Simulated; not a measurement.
**How fast states decay through SrSeO**

Aim: relax a made-up compound, SrSeO, and see how good a tunnel barrier it would be. It is built by putting Se for part of the O in the SrO2 structure of space group I4/mmm, with the volume rescaled by atomic radii. The parent structure comes from the Materials Project.

Main program and level: unnamed code; r2SCAN DFT, plane waves, PAW files, in the first sound run; inputs show where later runs differ.

The structure was built from a prototype and need not be the compound's stable phase.

## 1. The structure

It takes space group I4mm (No. 107, tetragonal). Conventional cell: a = 3.819 Å, b = 3.819 Å, c = 7.202 Å, α = 90.00°, β = 90.00°, γ = 90.00°. Nearest to Sr lie 5 O at 2.79 to 2.82 Å and 5 Se at 2.79 to 2.82 Å. Nearest to Se lie 1 O at 1.62 Å. O has 1 Se at 1.62 Å and 5 Sr at 2.79 to 2.82 Å nearest. It derives from SrO2. Se for part of the O in the SrO2 structure of space group I4/mmm. Farther neighbours and most contacts between anions are not listed.

## 2. Relaxing the new crystal

The substituted atoms don't fit the parent's cell, so cell and atoms relax together. A small smearing keeps the run stable in case the gap closes on the way.

Contents of input.yaml:

```yaml
crystal:
  lattice:
    - [-1.9094092601, 1.9094092601, 3.601186307]
    - [1.9094092601, -1.9094092601, 3.601186307]
    - [1.9094092601, 1.9094092601, -3.601186307]
  atoms:
    - { symbol: Sr, position: [0.0, 0.0, 0.0] }
    - { symbol: Se, position: [0.38787762, 0.38787762, 0.0] }
    - { symbol: O, position: [0.61212238, 0.61212238, 0.0] }
kpoints:
  mp_grid: { grid: [8, 8, 8] }
scf:
  occupations: { method: gaussian, width: 0.03 }
hamiltonian:
  xc: r2scan
output:
  forces: true
  stress: true
relax:
  f_tol: 0.02
  max_steps: 60
  cell: {}
```

Run with:

```bash
dft run input.yaml --threads 2 --pin off --max-ram 4096MiB --backend cpu --events-out ev --progress --plain --runs-dir out
```

Numbers of over 12 decimals in the logs are rounded to 6 here.

Output:

```text
Engine: dft, aarch64-unknown-linux-gnu
Pseudopotentials: kind: paw
Pseudopotential: Sr, paw, valence charge 10, recommended cutoff 500 eV (meta_gga), Sr.paw
Pseudopotential: Se, paw, valence charge 16, recommended cutoff 500 eV (meta_gga), Se.paw
Pseudopotential: O, paw, valence charge 6, recommended cutoff 500 eV (meta_gga), O.paw
Functional definition: r2SCAN
  parameter k0 = 0.174
  parameter k1 = 0.065
  parameter a1 = 4.9479
  exchange = r2scan_x(k0 = k0, k1 = k1, a1 = a1)
  correlation = r2scan_c
Crystal: 3 atoms, lattice volume = 52.517 Å³
Basis set: ecut = 500 eV, 1329 PW (Γ), exchange–correlation on 144×144×144 points (64 copies of the dense FFT grid, shifted against one another)
Bands: 20, of which v1, the nominal top of the filled ones, is band 16 counted from 1 (15 counted from 0)
Symmetry: 8 space group operations
Space group: I4mm (ITA 107), of the structure as read, at distance tolerance 3.7e-5 Å
k-points: 59 of 512 (time reversal used)
Non-local potential: Sr, projectors of the file, l = 0: 3, l = 1: 2, l = 2: 2
Non-local potential: Se, projectors of the file, l = 0: 2, l = 1: 2, l = 2: 3, l = 3: 1
Non-local potential: O, projectors of the file, l = 0: 2, l = 1: 2, l = 2: 1
PAW form: soft (Blöchl's): semilocal exchange-correlation on the pseudo side does not see the compensation charge
PAW frozen core: Sr, regenerated for the run's functional (the file was generated under x = pbe(κ = 0.804, μ = 0.219515), c = pbe(β = 0.066725))
PAW frozen core: Se, regenerated for the run's functional (the file was generated under x = pbe(κ = 0.804, μ = 0.219515), c = pbe(β = 0.066725))
PAW frozen core: O, regenerated for the run's functional (the file was generated under x = pbe(κ = 0.804, μ = 0.219515), c = pbe(β = 0.066725))
PAW one-centre angular grid: Sr, 302 points (default); XC on 160 Gauss nodes
PAW one-centre angular grid: Se, 590 points (default); XC on 160 Gauss nodes
PAW one-centre angular grid: O, 302 points (default); XC on 160 Gauss nodes
Initial density: superposition of atomic densities (neutral atoms: chi_scale 0, normalization atom), corrected by the library's trained network
Initial wavefunctions: pseudopotential atomic-orbital guess
Functional: x = r2scan, c = r2scan; τ floored in thin density (d = 2e-4 eV/Å³)
SCF iter   1: F=—  HF=-9602.492351 eV  |F-HF|=—  |Δ(HF+E_count)|=         —  Δρ=1.02e-2  dr2=6.11e-2  dr2_τ=1.30e-1  ethr=1.77e-3  ⟨swp⟩=7.2  Hψ=7280  notcnv=0
preconditioner: auto → none  [insulator: Δε(μ)=0.617 eV  Ē_g=15.603 eV  σ=0.030 eV  W_gap=1.00  n_scr=14 (ndim 8)  ℏωp=22.9 eV  f_vac=0.004  D(μ)=0.00/eV (n_scr^D=0)  ε∞_Penn≈3.2]
SCF iter   2: F=—  HF=-9602.593475 eV  |F-HF|=—  |Δ(HF+E_count)|=   1.01e-1  Δρ=5.39e-3  dr2=6.82e-3  dr2_τ=1.69e-3  ethr=1.91e-4  ⟨swp⟩=3.0  Hψ=2708  notcnv=0
SCF iter   3: F=—  HF=-9602.594880 eV  |F-HF|=—  |Δ(HF+E_count)|=   1.40e-3  Δρ=2.24e-3  dr2=2.39e-3  dr2_τ=2.53e-4  ethr=2.13e-5  ⟨swp⟩=2.0  Hψ=2003  notcnv=0
SCF iter   4: F=—  HF=-9602.595049 eV  |F-HF|=—  |Δ(HF+E_count)|=   1.69e-4  Δρ=1.20e-3  dr2=4.72e-4  dr2_τ=6.58e-5  ethr=7.45e-6  ⟨swp⟩=2.0  Hψ=1967  notcnv=0
SCF iter   5: F=—  HF=-9602.595036 eV  |F-HF|=—  |Δ(HF+E_count)|=   1.32e-5  Δρ=1.74e-4  dr2=7.62e-6  dr2_τ=7.95e-7  ethr=1.47e-6  ⟨swp⟩=2.0  Hψ=1617  notcnv=0
SCF iter   6: F=—  HF=-9602.595043 eV  |F-HF|=—  |Δ(HF+E_count)|=   7.01e-6  Δρ=5.26e-5  dr2=5.65e-7  dr2_τ=6.15e-8  ethr=2.38e-8  ⟨swp⟩=2.2  Hψ=1820  notcnv=0
SCF iter   7: F=-9602.595043 eV  HF=-9602.595043 eV  |F-HF|=1.74e-8  |Δ(HF+E_count)|=   6.03e-7  Δρ=1.01e-5  dr2=1.79e-8  dr2_τ=6.42e-9  ethr=3.13e-10  ⟨swp⟩=5.8  Hψ=4871  notcnv=0
SCF 1 converged in 7 iterations: F = -9602.595043 eV  dr2 = 1.79e-8
  greatest PAW one-centre occupation: 1.000 electrons in one spin orbital (limit 2), on the Se atom at site 1 (counted from 0), in its partial waves of l = 2
relax step   1: F+E_penalty+E_count = -9602.59504318 eV  Δ(F+E_penalty+E_count) = +0.000e0 eV  max|allowed force component| = 7.294e0 eV/Å  Δτ_max = 0.0000 Å  P = +27.492 GPa  Ω = 52.517 Å³  (7 SCF iters, dr2 threshold 1.00e-7 eV, accepted)
Crystal: 3 atoms, lattice volume = 60.043 Å³
Basis set: ecut = 500 eV, 1557 PW (Γ), exchange–correlation on 144×144×144 points (64 copies of the dense FFT grid, shifted against one another)
Initial density: handed on by an earlier stage of this run
Initial wavefunctions: those handed on with the density
iter 1 solved again at ethr=1.18e-4 eV; its pass at ethr=3.10e-3 eV (dr2=3.79e-2 eV) is discarded
SCF iter   1: F=—  HF=-9603.144201 eV  |F-HF|=—  |Δ(HF+E_count)|=         —  Δρ=7.56e-3  dr2=3.83e-2  dr2_τ=2.22e-1  ethr=1.18e-4  ⟨swp⟩=1.7  Hψ=7468  notcnv=0
automatic band count: iteration 1 solves 19 bands in place of 20: the levels show a gap, and the empty bands left out lie too high to hold charge; the band table lists the bands solved (type scf.n_extra_bands for more)
preconditioner: auto → none  [insulator: Δε(μ)=1.052 eV  Ē_g=14.338 eV  σ=0.030 eV  W_gap=1.00  n_scr=14 (ndim 8)  ℏωp=21.4 eV  f_vac=0.039  D(μ)=0.00/eV (n_scr^D=0)  ε∞_Penn≈3.2]
SCF iter   2: F=—  HF=-9603.503713 eV  |F-HF|=—  |Δ(HF+E_count)|=   3.60e-1  Δρ=6.30e-3  dr2=1.67e-2  dr2_τ=1.28e-3  ethr=1.18e-4  ⟨swp⟩=3.4  Hψ=2148  notcnv=0
SCF iter   3: F=—  HF=-9603.504305 eV  |F-HF|=—  |Δ(HF+E_count)|=   5.91e-4  Δρ=4.10e-3  dr2=9.71e-3  dr2_τ=1.31e-3  ethr=5.21e-5  ⟨swp⟩=3.0  Hψ=1949  notcnv=0
SCF iter   4: F=—  HF=-9603.502397 eV  |F-HF|=—  |Δ(HF+E_count)|=   1.91e-3  Δρ=7.09e-4  dr2=1.32e-4  dr2_τ=1.90e-5  ethr=3.03e-5  ⟨swp⟩=2.0  Hψ=1597  notcnv=0
SCF iter   5: F=—  HF=-9603.502459 eV  |F-HF|=—  |Δ(HF+E_count)|=   6.20e-5  Δρ=2.13e-4  dr2=1.22e-5  dr2_τ=2.13e-6  ethr=4.11e-7  ⟨swp⟩=2.0  Hψ=2056  notcnv=0
SCF iter   6: F=—  HF=-9603.502467 eV  |F-HF|=—  |Δ(HF+E_count)|=   7.84e-6  Δρ=5.48e-5  dr2=1.48e-6  dr2_τ=1.60e-7  ethr=3.81e-8  ⟨swp⟩=2.0  Hψ=2065  notcnv=0
SCF iter   7: F=-9603.502467 eV  HF=-9603.502467 eV  |F-HF|=3.33e-8  |Δ(HF+E_count)|=   5.32e-8  Δρ=1.44e-5  dr2=5.08e-8  dr2_τ=1.16e-8  ethr=9.37e-10  ⟨swp⟩=5.1  Hψ=4775  notcnv=0
SCF 2 converged in 7 iterations: F = -9603.502467 eV  dr2 = 5.08e-8
relax step   2: F+E_penalty+E_count = -9603.50246687 eV  Δ(F+E_penalty+E_count) = -9.074e-1 eV  max|allowed force component| = 3.475e0 eV/Å  Δτ_max = 0.0122 Å  P = +9.799 GPa  Ω = 60.043 Å³  energy of the carried Pulay correction = -1.741e-3 eV  (7 SCF iters, dr2 threshold 3.00e-7 eV, accepted)
Crystal: 3 atoms, lattice volume = 64.077 Å³
Basis set: ecut = 500 eV, 1639 PW (Γ), exchange–correlation on 144×144×144 points (64 copies of the dense FFT grid, shifted against one another)
[...]
[... from here on, the SCF cycles and remarks between the steps are left out ...]
relax step   4: F+E_penalty+E_count = -9603.80387240 eV  Δ(F+E_penalty+E_count) = -3.815e-2 eV  max|allowed force component| = 2.504e-1 eV/Å  Δτ_max = 0.0349 Å  P = +0.476 GPa  Ω = 65.876 Å³  energy of the carried Pulay correction = -2.940e-3 eV  (7 SCF iters, dr2 threshold 3.00e-7 eV, accepted)
relax step   5: F+E_penalty+E_count = -9603.82424808 eV  Δ(F+E_penalty+E_count) = -2.038e-2 eV  max|allowed force component| = 2.918e-1 eV/Å  Δτ_max = 0.0561 Å  P = -0.337 GPa  Ω = 66.667 Å³  energy of the carried Pulay correction = -3.093e-3 eV  (7 SCF iters, dr2 threshold 3.00e-7 eV, accepted)
relax step   6: F+E_penalty+E_count = -9603.87449048 eV  Δ(F+E_penalty+E_count) = -5.024e-2 eV  max|allowed force component| = 5.245e-1 eV/Å  Δτ_max = 0.0751 Å  P = -0.467 GPa  Ω = 67.263 Å³  energy of the carried Pulay correction = -3.208e-3 eV  (8 SCF iters, dr2 threshold 3.00e-7 eV, accepted)
relax step   7: F+E_penalty+E_count = -9603.94711731 eV  Δ(F+E_penalty+E_count) = -7.263e-2 eV  max|allowed force component| = 5.718e-1 eV/Å  Δτ_max = 0.1011 Å  P = -0.014 GPa  Ω = 68.608 Å³  energy of the carried Pulay correction = -3.462e-3 eV  (7 SCF iters, dr2 threshold 3.00e-7 eV, accepted)
relax step   8: F+E_penalty+E_count = -9603.80459081 eV  Δ(F+E_penalty+E_count) = +1.425e-1 eV  max|allowed force component| = 2.030e0 eV/Å  Δτ_max = 0.1950 Å  P = +3.873 GPa  Ω = 72.689 Å³  energy of the carried Pulay correction = -4.201e-3 eV  (8 SCF iters, dr2 threshold 3.00e-7 eV, rejected (line search))
relax step   9: F+E_penalty+E_count = -9603.98047043 eV  Δ(F+E_penalty+E_count) = -3.335e-2 eV  max|allowed force component| = 2.184e-1 eV/Å  Δτ_max = 0.0578 Å  P = -0.680 GPa  Ω = 72.074 Å³  energy of the carried Pulay correction = -4.092e-3 eV  (10 SCF iters, accepted)
relax step  10: F+E_penalty+E_count = -9603.98746488 eV  Δ(F+E_penalty+E_count) = -6.994e-3 eV  max|allowed force component| = 5.643e-2 eV/Å  Δτ_max = 0.0588 Å  P = +0.401 GPa  Ω = 72.778 Å³  energy of the carried Pulay correction = -4.216e-3 eV  (6 SCF iters, dr2 threshold 3.00e-7 eV, accepted)
relax step  11: F+E_penalty+E_count = -9603.98802804 eV  Δ(F+E_penalty+E_count) = -5.632e-4 eV  max|allowed force component| = 2.608e-3 eV/Å  Δτ_max = 0.0094 Å  P = -0.019 GPa  Ω = 73.670 Å³  energy of the carried Pulay correction = -4.371e-3 eV  (6 SCF iters, dr2 threshold 3.00e-7 eV, accepted)
relax step  12: F+E_penalty+E_count = -9604.00565351 eV  Δ(F+E_penalty+E_count) = -1.763e-2 eV  max|allowed force component| = 1.354e-3 eV/Å  Δτ_max = 0.0000 Å  P = +0.329 GPa  Ω = 73.670 Å³  stress off target by 4.37e-1 GPa  SCF on the basis re-selected at this cell (its energy is not comparable with the rows above)  (8 SCF iters)
relax step  13: F+E_penalty+E_count = -9604.00683391 eV  Δ(F+E_penalty+E_count) = -1.180e-3 eV  max|allowed force component| = 1.722e-2 eV/Å  Δτ_max = 0.0137 Å  P = +0.043 GPa  Ω = 74.735 Å³  energy of the carried Pulay correction = -1.866e-4 eV  (6 SCF iters, dr2 threshold 3.00e-7 eV, accepted)
relax step  14: F+E_penalty+E_count = -9604.00695699 eV  Δ(F+E_penalty+E_count) = -1.231e-4 eV  max|allowed force component| = 7.164e-3 eV/Å  Δτ_max = 0.0129 Å  P = -0.008 GPa  Ω = 75.376 Å³  energy of the carried Pulay correction = -3.179e-4 eV  (6 SCF iters, dr2 threshold 1.13e-8 eV, accepted)
relax step  15: F+E_penalty+E_count = -9604.00693807 eV  Δ(F+E_penalty+E_count) = +1.892e-5 eV  max|allowed force component| = 1.245e-3 eV/Å  Δτ_max = 0.0063 Å  P = -0.009 GPa  Ω = 75.635 Å³  energy of the carried Pulay correction = -3.779e-4 eV  (8 SCF iters, accepted)
iter 1 solved again at ethr=7.20e-7 eV; its pass at ethr=3.10e-3 eV (dr2=2.30e-4 eV) is discarded
SCF iter   1: F=—  HF=-9604.007193 eV  |F-HF|=—  |Δ(HF+E_count)|=         —  Δρ=1.16e-4  dr2=3.15e-7  dr2_τ=8.86e-7  ethr=7.20e-7  ⟨swp⟩=4.1  Hψ=10642  notcnv=0
eigensolver tolerance schedule: the retry pair's looser diagonalisation over-reported the residual by 731.48 of it (diagonalisation noise at 0.20 of the residual, at the tolerance the schedule requests for it); recorded, not acted on — ethr = c·dr2/N_el stays at c = 1.0e-1
preconditioner: auto → none  [insulator: Δε(μ)=1.292 eV  Ē_g=14.268 eV  σ=0.030 eV  W_gap=1.00  n_scr=14 (ndim 8)  ℏωp=19.1 eV  f_vac=0.120  D(μ)=0.00/eV (n_scr^D=0)  ε∞_Penn≈2.8]
SCF iter   2: F=—  HF=-9604.007280 eV  |F-HF|=—  |Δ(HF+E_count)|=   8.73e-5  Δρ=5.83e-5  dr2=8.83e-8  dr2_τ=1.09e-6  ethr=9.83e-10  ⟨swp⟩=2.9  Hψ=2228  notcnv=0
SCF iter   3: F=—  HF=-9604.007286 eV  |F-HF|=—  |Δ(HF+E_count)|=   6.02e-6  Δρ=1.47e-5  dr2=1.48e-7  dr2_τ=2.06e-8  ethr=2.76e-10  ⟨swp⟩=2.0  Hψ=1829  notcnv=0
SCF iter   4: F=—  HF=-9604.007286 eV  |F-HF|=—  |Δ(HF+E_count)|=   6.19e-9  Δρ=1.43e-6  dr2=3.00e-10  dr2_τ=4.25e-10  ethr=2.76e-10  ⟨swp⟩=2.0  Hψ=1770  notcnv=0
SCF iter   5: F=—  HF=-9604.007286 eV  |F-HF|=—  |Δ(HF+E_count)|=   2.42e-9  Δρ=3.84e-7  dr2=3.07e-11  dr2_τ=1.12e-11  ethr=1.00e-12  ⟨swp⟩=7.9  Hψ=6466  notcnv=0
SCF iter   6: F=-9604.007286 eV  HF=-9604.007286 eV  |F-HF|=0.00e0  |Δ(HF+E_count)|=  1.27e-10  Δρ=9.50e-8  dr2=1.86e-12  dr2_τ=1.50e-12  ethr=1.00e-12  ⟨swp⟩=6.1  Hψ=5433  notcnv=0
SCF 16 converged in 6 iterations: F = -9604.007286 eV  dr2 = 1.86e-12
relax step  16: F+E_penalty+E_count = -9604.00728623 eV  Δ(F+E_penalty+E_count) = -3.482e-4 eV  max|allowed force component| = 1.382e-3 eV/Å  Δτ_max = 0.0000 Å  P = -0.014 GPa  Ω = 75.635 Å³  stress off target by 1.93e-2 GPa  SCF on the basis re-selected at this cell (its energy is not comparable with the rows above)  (6 SCF iters)
basis re-selected at this cell: Δ(F+E_penalty+E_count) = -3.482e-4 eV, ΔP = -0.005 GPa vs the last step (what re-selecting the basis moved, of the pressure what is left beyond the Pulay correction that the steps carried, after the strain that the cell walked since its last selection, with what the two solves' SCF thresholds leave and, on support functions, any second-order correction that the steps lacked; it is no m [...]
SCF converged after 6 iterations
Free energy (F): -9604.007286 eV
Harris-Foulkes:  -9604.007286 eV  (|F-HF|=0.00e0)
Internal energy: -9604.007286 eV  (E = F + TS)
E sigma→0 (E₀):  -9604.007286 eV
Fermi energy:    6.779731 eV
--- Per-component energies (eV) ---
  E_band       = -555.938953
  E_kinetic    = 540.574735
  E_local      = -3939.107061  (includes V_loc(G=0)·N_el)
  E_nonlocal   = -345.880823
  E_hartree    = 1714.391015
  E_xc         = -335.611265
  E_vxc        = -390.363503  (∫ρ·V_xc dr)
  E_paw        = -4800.783151  (= ΣΔE_a)
  E_vpaw       = 128.017514  (= ΣTr[D̂ρ^β])
  E_aug_tail   = 0.000786  (compensation charges beyond the density's cutoff)
  E_vtau       = 22.037346  (kinetic-family band-sum trace: ∫τ·v_τ [+ j·A + Jᵃ·Aᵃ] dr)
  E_ewald      = -2435.648774
  E_core_change = -1.942748  (= ΣΔE_core)
  E_smearing   = -0.000000  (= −TS)
  E_closure    = -0.000000  (closes the sum)
  Σ components = -9604.007286   (vs F -9604.007286, Δ=0.00e0)
--- Forces (eV/Å), atoms counted from 1 ---
  atom   1  Sr    -0.00000000     0.00000000    -0.00133636
  atom   2  Se     0.00000000    -0.00000000     0.00137263
  atom   3  O      0.00000000    -0.00000000    -0.00006572
  max |Σ_I F_I| component: 2.95e-5 eV/Å
--- Stress (GPa, compression-positive) ---
       -0.019265       0.000000       0.000000
        0.000000      -0.019265       0.000000
        0.000000      -0.000000      -0.003606
  P = ⅓ Tr σ = -0.0140 GPa (-0.140 kbar)
--- Relaxed structure (14 steps of the walk, 13 accepted, 2 SCFs on fresh bases) ---
  F+E_penalty+E_count = -9604.00728623 eV   max|allowed force component| = 1.382e-3 eV/Å   (the final SCF, on the basis selected at the relaxed cell)
  cell:  # Å, volume = 75.6350 Å³
    - [-2.200069, 2.200069, 3.906521]
    - [2.200069, -2.200069, 3.906521]
    - [2.200069, 2.200069, -3.906521]
  atoms:
    - { symbol: Sr, position: [-0.064064, -0.064064, 0] }
    - { symbol: Se, position: [0.415744, 0.415744, 0] }
    - { symbol: O, position: [0.648320, 0.648320, 0] }
```

It took 2.3 min on 2 threads of Arm Neoverse V2, shared host; peak memory 0.71 GiB.

Relaxation path:

```csv
step,energy less that of the first step (eV),largest force component (eV/Å),pressure (GPa),volume (Å³)
1,0.0000,7.2936,27.49,52.52
2,-0.9074,3.4746,9.80,60.04
3,-1.1707,1.0387,2.75,64.08
4,-1.2088,0.2504,0.48,65.88
5,-1.2292,0.2918,-0.34,66.67
6,-1.2794,0.5245,-0.47,67.26
7,-1.3521,0.5718,-0.01,68.61
8,-1.2095,2.0304,3.87,72.69
9,-1.3854,0.2184,-0.68,72.07
10,-1.3924,0.0564,0.40,72.78
11,-1.3930,0.0026,-0.02,73.67
12*,-1.4106,0.0014,0.33,73.67
13,-1.4118,0.0172,0.04,74.73
14,-1.4119,0.0072,-0.01,75.38
15,-1.4119,0.0012,-0.01,75.63
16*,-1.4122,0.0014,-0.01,75.63
```

Relaxation steps marked * repeat the geometry before them on a plane-wave basis chosen anew for their cell, so energy and pressure can jump there. Relaxation step 8 was tried and not accepted.

Forces are held to the 8 operations that the run works with; a distortion that breaks them can't arise in this run.

```csv
cell as run,before,after,change
a (Å),4.501,4.994,+11.0 %
b (Å),4.501,4.994,+11.0 %
c (Å),4.501,4.994,+11.0 %
α (°),129.80,127.72,-1.6 %
β (°),129.80,127.72,-1.6 %
γ (°),73.73,77.07,+4.5 %
volume (Å³/atom),17.51,25.21,+44.0 %
```

The atoms that moved most (Å, as changes of fractional coordinates times the final cell):

```csv
atom,dx,dy,dz,length
Sr1,0.000,0.000,-0.501,0.501
O3,0.000,0.000,0.283,0.283
Se2,0.000,0.000,0.218,0.218
```

Final coordinates:

```xyz
3
Lattice="-2.2001 2.2001 3.9065 2.2001 -2.2001 3.9065 2.2001 2.2001 -3.9065" Properties=species:S:1:pos:R:3 pbc="T T T"
Sr    0.0000    0.0000   -0.5005
Se    0.0000    0.0000    3.2482
O     0.0000    0.0000    5.0654
```

This step gave:

* free energy: -9604.0073 eV
* Fermi energy: 6.780 eV
* pressure: -0.01404 GPa

The largest force component on a free atom ends at 0.0014 eV/Å.

[end of part 1 of 3]

[Logs are printed without paths, hosts, clocks, repeated set-up lines and the standing remarks that a program may print on its own settings, such as how far it seeks lower states.]

[Hosts, paths, dates, database ids (printed as entryN), source tags and the programs' standing remarks are cut or masked in the printed files.]
